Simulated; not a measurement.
# In2S3 (alpha (ferroelectric) quintuple layer): G0W0 under other settings

A base run on In2S3 (alpha (ferroelectric) quintuple layer), then changed inputs.

Calculated with an electronic-structure code; G0W0 on PBE, plane waves, PAW.

Report form: the programs' logs are mostly left out.

In doubt: GW ran without a cut-off Coulomb interaction for the vacuum (step 4), so the values of those runs are not to be relied on.

### 1. The structure

The cell holds 5 atoms: 3 S and 2 In. Its edges and angles: a = 3.928 Å, b = 3.928 Å, c = 36.000 Å, α = 90.0°, β = 90.0°, γ = 120.0°. Vacuum lies along c.

The structure was relaxed with PBE. The runs that relaxed it are not among those shown. The default PAW set here is soft_2. Its files were made with PBE. The Coulomb interaction is cut off across the vacuum.

### 2. The base run: 3×3×1 mesh, 266 empty bands, screening to 39 eV

Now the one-shot GW correction: screening in the RPA, then the self-energy of the levels asked for.

Input file input.yaml:

```yaml
crystal:
  lattice:
    - [3.9280832381, 0.0, 0.0]
    - [-1.9640416191, 3.4018198724, 0.0]
    - [0.0, 0.0, 36.0]
  atoms:
    - { symbol: S, position: [0.0, 0.0, 0.5887208904] }
    - { symbol: In, position: [0.3333333333, 0.6666666667, 0.5569093653] }
    - { symbol: S, position: [0.3333333333, 0.6666666667, 0.489955579] }
    - { symbol: In, position: [0.6666666667, 0.3333333333, 0.4447571059] }
    - { symbol: S, position: [0.0, 0.0, 0.4112791096] }
  periodic: [true, true, false]
kpoints:
  mp_grid: { grid: [3, 3, 1] }
hamiltonian:
  xc: pbe
scf:
  occupations: { method: fixed }
gw:
  n_empty_bands: 266
  ecut_chi: 39.0
  qp_bands: [v2, c2]
  qp_kpoints: band_edges
  screening: { model: contour_deformation }
```

The run is started by

```
dft run input.yaml --threads 8 --pin off --max-ram 17510MiB --backend cpu --events-out ev --progress --plain --runs-dir out
```

The job ended after 15 s (8 threads of Intel Xeon 6975P-C (Granite Rapids), shared host; peak memory 2.9 GiB).

Numbers from this step:

```
bands summed                                 : 288
plane waves in the screening matrix          : 217
q-points in the mesh                         : 9
G0W0 gap on the mesh                         : 2.025 eV
k of the valence top                         : 0, 0.3333, 0
k of the conduction bottom                   : 0, 0, 0
starting gap on the mesh                     : 1.227 eV
Z at the valence top                         : 0.7168
Z at the conduction bottom                   : 0.7528
least direct G0W0 gap on the computed points : 2.039 eV
```

The gap on the mesh goes from 1.23 eV to 2.03 eV, a correction of +0.80 eV. Between the two edge states, bare exchange in place of the xc potential would open the gap by 6.43 eV, and correlation takes back 5.63 eV.

### 3. Variant: taller cell

The cell differs from the one that the last finished run ended in (c 36.000 → 48.000 Å).

Input file input.yaml:

```yaml
crystal:
  lattice:
    - [3.9280832381, 0.0, 0.0]
    - [-1.9640416191, 3.4018198724, 0.0]
    - [0.0, 0.0, 48.0]
  atoms:
    - { symbol: S, position: [0.0, 0.0, 0.5665406678] }
    - { symbol: In, position: [0.3333333333, 0.6666666667, 0.542682024] }
    - { symbol: S, position: [0.3333333333, 0.6666666667, 0.4924666842] }
    - { symbol: In, position: [0.6666666667, 0.3333333333, 0.4585678294] }
    - { symbol: S, position: [0.0, 0.0, 0.4334593322] }
  periodic: [true, true, false]
kpoints:
  mp_grid: { grid: [3, 3, 1] }
hamiltonian:
  xc: pbe
scf:
  occupations: { method: fixed }
gw:
  n_empty_bands: 354
  ecut_chi: 39.0
  qp_bands: [v2, c2]
  qp_kpoints: band_edges
  screening: { model: contour_deformation }
```

It took 36 s on 8 threads; peak memory 4.1 GiB.

The G0W0 gap on the mesh is 2.026 eV.

Against the base:

| setting | base | variant |
| --- | --- | --- |
| empty bands | 266 | 354 |
| cell height (Å) | 36.0 | 48.0 |

| quantity | variant | base |
| --- | --- | --- |
| starting gap on the mesh | 1.227 | 1.227 |
| G0W0 gap on the mesh | 2.026 | 2.025 |
| least direct G0W0 gap on the computed points | 2.040 | 2.039 |
| Z at the valence top | 0.717 | 0.717 |
| Z at the conduction bottom | 0.753 | 0.753 |

### 4. Variant: repeated sheets, Coulomb interaction not cut

The cell differs from the one that the last finished run ended in (c 48.000 → 14.400 Å).

Input file input.yaml:

```yaml
crystal:
  lattice:
    - [3.9280832381, 0.0, 0.0]
    - [-1.9640416191, 3.4018198724, 0.0]
    - [0.0, 0.0, 14.4]
  atoms:
    - { symbol: S, position: [0.0, 0.0, 0.721802226] }
    - { symbol: In, position: [0.3333333333, 0.6666666667, 0.6422734132] }
    - { symbol: S, position: [0.3333333333, 0.6666666667, 0.4748889474] }
    - { symbol: In, position: [0.6666666667, 0.3333333333, 0.3618927647] }
    - { symbol: S, position: [0.0, 0.0, 0.278197774] }
  periodic: [true, true, true]
kpoints:
  mp_grid: { grid: [3, 3, 1] }
hamiltonian:
  xc: pbe
scf:
  occupations: { method: fixed }
gw:
  n_empty_bands: 106
  ecut_chi: 39.0
  qp_bands: [v2, c2]
  qp_kpoints: band_edges
  screening: { model: contour_deformation }
```

The job ended after 3.8 s (8 threads; peak memory 0.71 GiB; 15 s of CPU time).

Against the base:

| setting | base | variant |
| --- | --- | --- |
| empty bands | 266 | 106 |
| cell height (Å) | 36.0 | 14.4 |
| Coulomb cut-off | across the vacuum | none |

| quantity | variant | base |
| --- | --- | --- |
| starting gap on the mesh | 1.291 | 1.227 |
| G0W0 gap on the mesh | 2.159 | 2.025 |
| least direct G0W0 gap on the computed points | 2.171 | 2.039 |
| Z at the valence top | 0.722 | 0.717 |
| Z at the conduction bottom | 0.758 | 0.753 |

### 5. Outcome

```json
{
 "base": "2.03 eV, 15 s",
 "taller cell": "2.03 eV, 36 s",
 "repeated sheets, Coulomb interaction not cut": "2.16 eV, 3.8 s"
}
```

In words: Taller cell: the gap moves by +0.001 eV and the time by a factor of 2.5. The variant differs from the base in empty bands and cell height together, so the change can't be laid to one of them. Repeated sheets, Coulomb interaction not cut: the gap moves by +0.13 eV and the time by a factor of 0.26; such settings are too crude to quote. The variant differs from the base in empty bands, cell height and Coulomb cut-off together, so the change can't be laid to one of them. All runs here use a coarse mesh and modest cutoffs; they test settings and are not final values. Mesh or cutoff lie under what a gap needs, so these runs test behaviour and cost; their gaps are not to be quoted. The mesh in the plane is coarse for a sheet; gap and any exciton binding can still move on denser ones. The many-body steps are scalar-relativistic: spin-orbit coupling is not in them.

[Paths, hosts, dates, memory and timing lines, banners, echoed tables and standing remarks are left out of the program output.]

[Logs are printed without paths, hosts, clocks, repeated set-up lines and the standing remarks that a program may print on its own settings, such as how far it seeks lower states.]

[Runs of the session that timed out or met a known fault of the program may be left out.]

[Cells called generated may have been cut or substituted from an entry of the Crystallography Open Database or the Materials Project.]

[Hosts, paths, dates, database ids (printed as entryN), source tags and the programs' standing remarks are cut or masked in the printed files.]
